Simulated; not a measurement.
**ZrSe2/ZrSe2 (1T bilayer): the gap up the ladder of methods**

Wanted: a ladder of band gaps for ZrSe2/ZrSe2 (1T bilayer), cheapest first.

Main program and level: unnamed code; density functionals, hybrids and G0W0, plane waves, PAW.

**1. Starting point**

The cell holds 6 atoms: 2 Zr and 4 Se. Cell: a = 3.758 Å, b = 3.758 Å, c = 42.800 Å, α = 90.0°, β = 90.0°, γ = 120.0°. Regions: layer 1 (ZrSe2), 3 atoms (1 Zr and 2 Se); layer 2 (ZrSe2), 3 atoms (1 Zr and 2 Se). Vacuum lies along c.

The structure was relaxed with PBE-D3(BJ). At the settings of the band run the largest force is still 0.10 eV/Å. The runs that relaxed it are not among those shown. The Coulomb interaction is cut off across the vacuum.

**2. PBE on the 6×6×1 mesh**

Levels along a band path, at the cheap level, show where the edges lie and whether the meshes to come will hold them.

This step: DFT, PBE, plane waves, PAW; PAW set soft_1.

Contents of input.yaml:

```yaml
crystal:
  lattice:
    - [3.7578087134, 0.0, 0.0]
    - [-1.8789043567, 3.2543578084, 0.0]
    - [0.0, 0.0, 42.8]
  atoms:
    - { symbol: Zr, position: [0.0, 0.0, 0.4226033834] }
    - { symbol: Se, position: [0.3333333333, 0.6666666667, 0.4596277667] }
    - { symbol: Se, position: [0.6666666667, 0.3333333333, 0.3854074656] }
    - { symbol: Zr, position: [0.6666666667, 0.3333333333, 0.5773966166] }
    - { symbol: Se, position: [0.0, 0.0, 0.6145925344] }
    - { symbol: Se, position: [0.3333333333, 0.6666666667, 0.5403722333] }
  periodic: [true, true, false]
kpoints:
  mp_grid: { grid: [6, 6, 1] }
  band_path:
    path:
      - [0, 0, 0]
      - [0.5, 0, 0]
      - [0.3333333333333, 0.3333333333333, 0]
      - [0, 0, 0]
    npoints: 10
hamiltonian:
  xc: pbe
  pseudopotentials: { kind: paw, paw: { folder: soft_1 } }
scf:
  occupations: { method: fermi_dirac, width: 0.02 }
  n_extra_bands: 6
output:
  eigenvalues: true
  forces: true
  stress: true
  write_density: true
  write_potential: true
  elf: true
  volumetric_format: npy
```

The run is started by

```console
dft run input.yaml --threads 4 --pin off --max-ram 17510MiB --backend cpu --events-out ev --progress --plain --runs-dir out
```

Numbers of over 12 decimals in the logs are rounded to 6 here.

Output:

```text
scf.n_extra_bands = 6 over 44 filled bands (N_el = 88.0): the run solves 50 bands
Engine: dft, aarch64-unknown-linux-gnu
Pseudopotentials: kind: paw
Pseudopotential: Zr, paw, valence charge 12, recommended cutoff 420 eV (normal), soft_1/Zr.paw
Pseudopotential: Se, paw, valence charge 16, recommended cutoff 420 eV (normal), soft_1/Se.paw
Functional definition: PBE
  parameter kappa = 0.804
  parameter beta = 0.066725
  exchange = pbe_x(kappa = kappa, mu = beta*pi^2/3)
  correlation = pbe_c(beta = beta)
Crystal: 6 atoms, lattice volume = 523.412 Å³
Basis set: ecut = 420 eV, 10283 PW (Γ), exchange–correlation on 54×54×576 points (8 copies of the dense FFT grid, shifted against one another)
Bands: 50, of which v1, the nominal top of the filled ones, is band 44 counted from 1 (43 counted from 0)
Symmetry: 12 space group operations
Space group: P-3m1 (ITA 164), of the structure as read, at distance tolerance 8.1e-5 Å
k-points: 7 of 36
Non-local potential: Zr, projectors of the file, l = 0: 3, l = 1: 2, l = 2: 2, l = 3: 1
Non-local potential: Se, projectors of the file, l = 0: 2, l = 1: 2, l = 2: 3, l = 3: 1
PAW form: soft (Blöchl's): semilocal exchange-correlation on the pseudo side does not see the compensation charge
PAW one-centre angular grid: Zr, 590 points (default); XC on 64 Gauss nodes
PAW one-centre angular grid: Se, 590 points (default); XC on 64 Gauss nodes
Initial density: superposition of atomic densities (neutral atoms: chi_scale 0, normalization atom)
Initial wavefunctions: pseudopotential atomic-orbital guess
Functional: x = pbe(κ = 0.804, μ = 0.219515), c = pbe(β = 0.066725)
SCF iter   1: F=—  HF=-30253.075481 eV  |F-HF|=—  |Δ(HF+E_count)|=         —  Δρ=2.06e-2  dr2=3.38e0  ethr=3.10e-3  ⟨swp⟩=11.0  Hψ=1669  notcnv=0
preconditioner: auto → Resta (q_TF=auto, 2.027 Å⁻¹)  ε∞=2.5  [insulator: Δε(μ)=0.882 eV  Ē_g=7.435 eV  σ=0.020 eV  W_gap=1.00  n_scr=80 (ndim 8)  ℏωp=9.2 eV  f_vac=0.685  D(μ)=0.00/eV (n_scr^D=0)  ε∞_Penn≈2.5  vacuum switching on, ρ_ref=4.0e-3 e/Å³]
SCF iter   2: F=—  HF=-30252.208939 eV  |F-HF|=—  |Δ(HF+E_count)|=   8.67e-1  Δρ=8.70e-3  dr2=6.02e-1  ethr=3.10e-3  ⟨swp⟩=4.0  Hψ=719  notcnv=0  defer=10
SCF iter   3: F=—  HF=-30252.134541 eV  |F-HF|=—  |Δ(HF+E_count)|=   7.44e-2  Δρ=4.97e-3  dr2=1.68e-1  ethr=6.84e-4  ⟨swp⟩=3.1  Hψ=600  notcnv=0  defer=10
SCF iter   4: F=—  HF=-30252.120785 eV  |F-HF|=—  |Δ(HF+E_count)|=   1.38e-2  Δρ=1.62e-3  dr2=2.71e-2  ethr=1.91e-4  ⟨swp⟩=3.9  Hψ=629  notcnv=0  defer=10
SCF iter   5: F=—  HF=-30252.125550 eV  |F-HF|=—  |Δ(HF+E_count)|=   4.77e-3  Δρ=9.15e-4  dr2=4.75e-2  ethr=3.08e-5  ⟨swp⟩=3.6  Hψ=609  notcnv=0  defer=10
SCF iter   6: F=—  HF=-30252.121243 eV  |F-HF|=—  |Δ(HF+E_count)|=   4.31e-3  Δρ=2.51e-4  dr2=4.30e-4  ethr=3.08e-5  ⟨swp⟩=3.4  Hψ=534  notcnv=0  defer=9
SCF iter   7: F=—  HF=-30252.121517 eV  |F-HF|=—  |Δ(HF+E_count)|=   2.74e-4  Δρ=1.11e-4  dr2=6.61e-5  ethr=4.88e-7  ⟨swp⟩=3.7  Hψ=785  notcnv=0  defer=8
SCF iter   8: F=—  HF=-30252.121702 eV  |F-HF|=—  |Δ(HF+E_count)|=   1.85e-4  Δρ=2.80e-5  dr2=1.33e-5  ethr=7.52e-8  ⟨swp⟩=3.6  Hψ=676  notcnv=0  defer=8
SCF iter   9: F=—  HF=-30252.121701 eV  |F-HF|=—  |Δ(HF+E_count)|=   6.55e-7  Δρ=6.24e-6  dr2=1.86e-7  ethr=1.51e-8  ⟨swp⟩=2.9  Hψ=526  notcnv=0  defer=8
SCF iter  10: F=-30252.121702 eV  HF=-30252.121702 eV  |F-HF|=2.58e-8  |Δ(HF+E_count)|=   4.31e-7  Δρ=1.23e-6  dr2=1.92e-8  ethr=1.14e-10  ⟨swp⟩=24.4  Hψ=3520  notcnv=0
SCF 1 converged in 10 iterations: F = -30252.121702 eV  dr2 = 1.92e-8
[...]
NSCF: frozen V_eff on 31 k-points
SCF converged after 10 iterations
Free energy (F): -30252.121702 eV
Harris-Foulkes:  -30252.121702 eV  (|F-HF|=2.58e-8)
Internal energy: -30252.121668 eV  (E = F + TS)
E sigma→0 (E₀):  -30252.121685 eV
Entropy (-TS):   -0.000033 eV (-0.006 meV/atom)
Fermi energy:    -5.384663 eV
--- Per-component energies (eV) ---
  E_band       = -3048.025378
  E_kinetic    = 1075.170792
  E_local      = -387768.561504  (includes V_loc(G=0)·N_el)
  E_nonlocal   = -1272.450606
  E_hartree    = 193293.343319
  E_xc         = -652.003719
  E_vxc        = -729.746837  (∫ρ·V_xc dr)
  E_paw        = -14446.554216  (= ΣΔE_a)
  E_vpaw       = -939.140411  (= ΣTr[D̂ρ^β])
  E_aug_tail   = -0.001556  (compensation charges beyond the density's cutoff)
  E_ewald      = 179518.935821
  E_smearing   = -0.000033  (= −TS)
  E_closure    = -0.000000  (closes the sum)
  Σ components = -30252.121702   (vs F -30252.121702, Δ=0.00e0)
--- Forces (eV/Å), atoms counted from 1 ---
  atom   1  Zr    -0.00000000    -0.00000000    -0.05486926
  atom   2  Se     0.00000000    -0.00000000    -0.00896589
  atom   3  Se    -0.00000000     0.00000000    -0.09518638
  atom   4  Zr     0.00000000     0.00000000     0.05486926
  atom   5  Se     0.00000000    -0.00000000     0.09518638
  atom   6  Se     0.00000000     0.00000000     0.00896589
  max |Σ_I F_I| component: 1.39e-17 eV/Å
--- 2D stress c σ (N/m, compression-positive) ---
        2.610162       0.000000       0.000000
       -0.000000       2.610162       0.000000
        0.000000       0.000000       0.000000
  P = ½ c Tr σ = 2.6102 N/m
--- Band table (eV; the first three rows and the last of 7) ---
  k-point 0: bands = [... 40 lower, -5.6125, -5.6125, -5.5250, -5.5250, -4.4607, -4.4607, -4.4601, -4.4601, ... 2 higher]
  k-point 1: bands = [... 40 lower, -6.6757, -6.2810, -6.2147, -5.9760, -4.5481, -4.4883, -3.7191, -3.6858, ... 2 higher]
  k-point 2: bands = [... 40 lower, -7.0189, -6.6840, -6.6108, -6.5273, -5.0397, -4.9003, -3.1216, -3.0936, ... 2 higher]
  k-point 6: bands = [... 40 lower, -7.7377, -7.6131, -7.6131, -7.2797, -3.6734, -3.6734, -3.2765, -3.1507, ... 2 higher]
```

Run time: 9.4 s. Hardware: 4 threads of Arm Neoverse V1, shared host; peak memory 1.1 GiB; 36 s of CPU time.

In the SCF lines HF is the Harris–Foulkes energy and dr2 the Hartree energy of the density residual, in eV; the loop may stop once dr2 is under the threshold and the program's other checks hold. Hψ counts applications of the Hamiltonian.

This step gave:

```yaml
filled_bands: 44
gap: 0.2885 eV
valence_top_at: Γ
conduction_bottom_at: M
least_direct_gap: 1.064 eV
cell_height: 42.80 Å
thickness_between_outer_atoms: 9.809 Å
ionisation_potential_top_face: 5.525 eV
electron_affinity_top_face: 5.236 eV
```

The gap is indirect, with the least direct gap 0.78 eV higher.

**3. PBE+SOC on the 6×6×1 mesh**

Spin-orbit coupling can split or shift the edges; a non-collinear run measures by how much.

This step: DFT, PBE with spin-orbit coupling, plane waves, PAW; PAW set soft_1.

input.yaml, the sections that differ from step 2:

```yaml
kpoints:
  mp_grid: { grid: [6, 6, 1] }
  band_path:
    path: [[0.0, 0.0, 0.0], [0.5, 0.0, 0.0], [0.3333333333, 0.3333333333, 0.0]]
    npoints: 1
hamiltonian:
  xc: pbe
  pseudopotentials: { kind: paw_fr, paw: { folder: soft_1 } }
scf:
  occupations: { method: fermi_dirac, width: 0.02 }
  n_extra_bands: 12
magnetization:
  noncollinear: true
  spin_orbit: true
# crystal, output: as in step 2
```

Output:

```text
[...]
non-collinear run that drives no moment, with spin-orbit: no starting moment large enough to seed its density (crystal.atoms[].spin), no starting occupations that ask for one, no magnetisation constraint and no magnetic field, so the semilocal B_xc is pinned to zero
Crystal: 6 atoms, lattice volume = 523.412 Å³
Basis set: ecut = 420 eV, 10283 PW (Γ), exchange–correlation on 54×54×576 points (8 copies of the dense FFT grid, shifted against one another)
Bands: 100, of which v1, the nominal top of the filled ones, is band 88 counted from 1 (87 counted from 0)
Symmetry: 12 space group operations + 12 with time reversal
[...]
k-points: 7 of 36
Projection manifold: j_resolved (fully-relativistic pseudo-atomic orbitals)
[...]
atom   2  Se     0.00000000    -0.00000000    -0.00458303
  atom   3  Se    -0.00000000     0.00000000    -0.09956771
  atom   4  Zr     0.00000000     0.00000000     0.05449387
  atom   5  Se     0.00000000    -0.00000000     0.09956771
  atom   6  Se     0.00000000     0.00000000     0.00458303
  max |Σ_I F_I| component: 1.82e-17 eV/Å
--- 2D stress c σ (N/m, compression-positive) ---
        2.594855       0.000000       0.000000
        0.000000       2.594855       0.000000
        0.000000       0.000000       0.000000
  P = ½ c Tr σ = 2.5949 N/m
--- Band table (eV; the first three rows and the last of 7) ---
  k-point 0: bands = [... 84 lower, -5.4541, -5.4541, -5.3642, -5.3642, -4.4633, -4.4633, -4.4589, -4.4589, ... 8 higher]
  k-point 1: bands = [... 84 lower, -6.1838, -6.1838, -5.9334, -5.9334, -4.5434, -4.5434, -4.4839, -4.4839, ... 8 higher]
  k-point 2: bands = [... 84 lower, -6.5855, -6.5855, -6.4598, -6.4598, -5.0343, -5.0343, -4.8953, -4.8953, ... 8 higher]
  k-point 6: bands = [... 84 lower, -7.5808, -7.5808, -7.2701, -7.2701, -3.6700, -3.6700, -3.6697, -3.6697, ... 8 higher]
[key lines of the parts left out:]
SCF converged after 10 iterations
Magnetization: |M| = 0.0000 μB,  M = (+0.0000, +0.0000, +0.0000) μB
Free energy (F): -30254.492408 eV
Fermi energy:    -5.309055 eV
```

Run time: 51 s. Hardware: 4 threads; peak memory 3.2 GiB; 3.3 min of CPU time.

This step gave:

| Item | Value |
| --- | --- |
| gap | 0.1329 eV |
| valence top at | Γ |
| conduction bottom at | M |
| least direct gap | 0.9009 eV |
| cell height | 42.80 Å |
| thickness between outer atoms | 9.809 Å |
| ionisation potential (top face) | 5.364 eV |
| electron affinity (top face) | 5.231 eV |

The gap stands −0.16 eV against PBE.

**4. HSE06 on the 6×6×1 mesh**

HSE06 mixes in a quarter of exact exchange at short range. Exchange couples all pairs of k points, which makes a full band path dear, so levels are read on the mesh and at chosen points.

This step: DFT, HSE06, plane waves, PAW; PAW set soft_1.

input.yaml, the sections that differ from step 3:

```yaml
hamiltonian:
  xc: hse06
  pseudopotentials: { kind: paw, paw: { folder: soft_1 } }
scf:
  occupations: { method: fixed }
  n_extra_bands: 6
output:
  eigenvalues: true
# crystal, kpoints: as in step 3
# magnetization: removed
```

Output:

```text
[...]
davidson cushion auto → on  (no smearing: the cushion is to keep the highest requested band from converging to the state above it; pin scf.eigensolver.cushion to override)
Crystal: 6 atoms, lattice volume = 523.412 Å³
Basis set: ecut = 420 eV, 10283 PW (Γ)
Bands: 50, of which v1, the nominal top of the filled ones, is band 44 counted from 1 (43 counted from 0)
Symmetry: 12 space group operations
[...]
k-points: 7 of 36
[...]
k-point 0: bands = [... 40 lower, -6.1627, -6.1627, -6.0697, -6.0697, -4.2462, -4.2462, -4.2446, -4.2446, ... 2 higher]
  k-point 1: bands = [... 40 lower, -7.3268, -6.8511, -6.7754, -6.5586, -4.3575, -4.2954, -3.4534, -3.4236, ... 2 higher]
  k-point 2: bands = [... 40 lower, -7.7229, -7.3570, -7.2770, -7.1684, -4.9040, -4.7628, -2.7429, -2.7130, ... 2 higher]
  k-point 6: bands = [... 40 lower, -8.5383, -8.4382, -8.4382, -8.0073, -3.3501, -3.3501, -2.9314, -2.7887, ... 2 higher]
  the weakly bound empty levels are not read free of the cell's end (exact_exchange)
[key lines of the parts left out:]
Free energy (F): -30263.345722 eV
Fermi energy:    -6.069739 eV
```

Wall time 3.3 min (4 threads); peak memory 9.6 GiB; 12 min of CPU time.

This step gave:

| Property | Result |
| --- | --- |
| gap | 0.9409 eV |
| valence top at | Γ |
| conduction bottom at | M |
| least direct gap | 1.824 eV |
| ionisation potential (top face) | 6.070 eV |
| electron affinity (top face) | 5.129 eV |

The gap stands +0.65 eV against PBE.

**5. G0W0@PBE, 6×6×1 mesh, 771 empty bands, screening to 75 eV, PAW set soft_1 files**

G0W0 replaces the xc potential by the self-energy, built once from these orbitals. Only a window of levels is corrected, while the sums run over the empty bands that the input names. This step takes PAW set soft_1 files.

This step: G0W0 on PBE, plane waves, PAW; PAW set soft_1.

input.yaml: that of step 4 with these lines changed.

```diff
@@ -15,7 +15,4 @@
   mp_grid: { grid: [6, 6, 1] }
-  band_path:
-    path: [[0.0, 0.0, 0.0], [0.5, 0.0, 0.0], [0.3333333333, 0.3333333333, 0.0]]
-    npoints: 1
 hamiltonian:
-  xc: hse06
+  xc: pbe
   pseudopotentials: { kind: paw, paw: { folder: soft_1 } }
@@ -23,4 +20,8 @@
   occupations: { method: fixed }
-  n_extra_bands: 6
-output:
-  eigenvalues: true
+  convergence: { dr2_threshold: 1.0e-10 }
+gw:
+  n_empty_bands: 771
+  ecut_chi: 75.0
+  qp_bands: [v2, c2]
+  qp_kpoints: band_edges
+  screening: { model: contour_deformation }
```

Output:

```text
[...]
Crystal: 6 atoms, lattice volume = 523.412 Å³
Basis set: ecut = 420 eV, 10283 PW (Γ)
Bands: 53, of which v1, the nominal top of the filled ones, is band 44 counted from 1 (43 counted from 0)
Symmetry: 12 space group operations
[...]
k-points: 7 of 36
[...]
1    46     -4.4882   -10.3934    -4.5917   -15.4595  0.6890    -3.9995    -4.0137  root
[...]
3    43     -6.6723   -17.3727     2.0235   -14.9556  0.6898    -7.0756    -7.0660  root
     3    44     -6.5857   -17.4445     1.9837   -15.0728  0.6930    -6.9828    -6.9737  root
     3    45     -5.2364   -10.0754    -4.0418   -14.5117  0.7008    -4.8338    -4.8419  root
     3    46     -5.0692   -10.4597    -4.0312   -14.9057  0.6971    -4.6444    -4.6543  root
[key lines of the parts left out:]
SCF converged after 12 iterations
Free energy (F): -30252.121712 eV
Fermi energy:    -5.524822 eV
```

Wall time 16 min (4 threads); peak memory 7 GiB; 62 min of CPU time.

Numbers from this step:

* bands summed: 815
* plane waves in the screening matrix: 799
* G0W0 gap on the mesh: 0.9763 eV
* k of the valence top: 0, 0, 0
* k of the conduction bottom: 0, -0.5, 0
* starting gap on the mesh: 0.2884 eV
* least direct G0W0 gap on the computed points: 1.891 eV

The gap on the mesh goes from 0.29 eV to 0.98 eV, a correction of +0.69 eV. Between the two edge states, bare exchange in place of the xc potential would open the gap by 6.17 eV, and correlation takes back 5.48 eV.

**6. All levels together**

Times are wall times on 4 threads of Arm Neoverse V1, shared host, good to a factor of about two. G0W0 rows are gaps on the mesh, lowered by the amount that the mesh misses the start's edges, a rough step that assumes the same correction there, and left as they are where G0W0 moved an edge. Each GW time includes its own self-consistent start, and the row with a band path holds that path's cost.

```tsv
level	mesh	empty bands, cutoff	gap (eV)	least direct gap (eV)	time
PBE	6×6×1	-	0.29	1.06	9.4 s
PBE+SOC	6×6×1	-	0.13	0.90	51 s
HSE06	6×6×1	-	0.94	1.82	3.3 min
G0W0@PBE	6×6×1	771, 75 eV	0.98	-	16 min
```

**7. Summary of results**

```
PBE              : 0.29 eV
PBE+SOC          : 0.13 eV
HSE06            : 0.94 eV
G0W0@PBE         : 0.98 eV (815 bands)
how G0W0 is read : gap on the mesh, lowered by the amount that the mesh misses the start's edges, a rough step that assumes the same correction there
known limits     : not at the basis limit; coarse mesh for a sheet; no spin-orbit coupling
```

In words: The lowest rung within 0.25 eV of G0W0@PBE is HSE06 (0.94 eV). Of the functionals, HSE06 lies nearest G0W0@PBE (−0.04 eV), at 0.21 times its time. Spin-orbit coupling changes the PBE gap by −0.16 eV; only rows marked SOC hold it. Bands and cutoff are finite, so the gap is not at the basis limit. The miss can reach some tenths of an eV and take either sign; the mesh is an error of its own. The mesh in the plane is coarse for a sheet; gap and any exciton binding can still move on denser ones.

[Paths, hosts, dates, memory and timing lines, banners, echoed tables and standing remarks are left out of the program output.]

[Logs are printed without paths, hosts, clocks, repeated set-up lines and the standing remarks that a program may print on its own settings, such as how far it seeks lower states.]

[Runs of the session that timed out or met a known fault of the program may be left out.]

[Cells called generated may have been cut or substituted from an entry of the Crystallography Open Database or the Materials Project.]

[Hosts, paths, dates, database ids (printed as entryN), source tags and the programs' standing remarks are cut or masked in the printed files.]
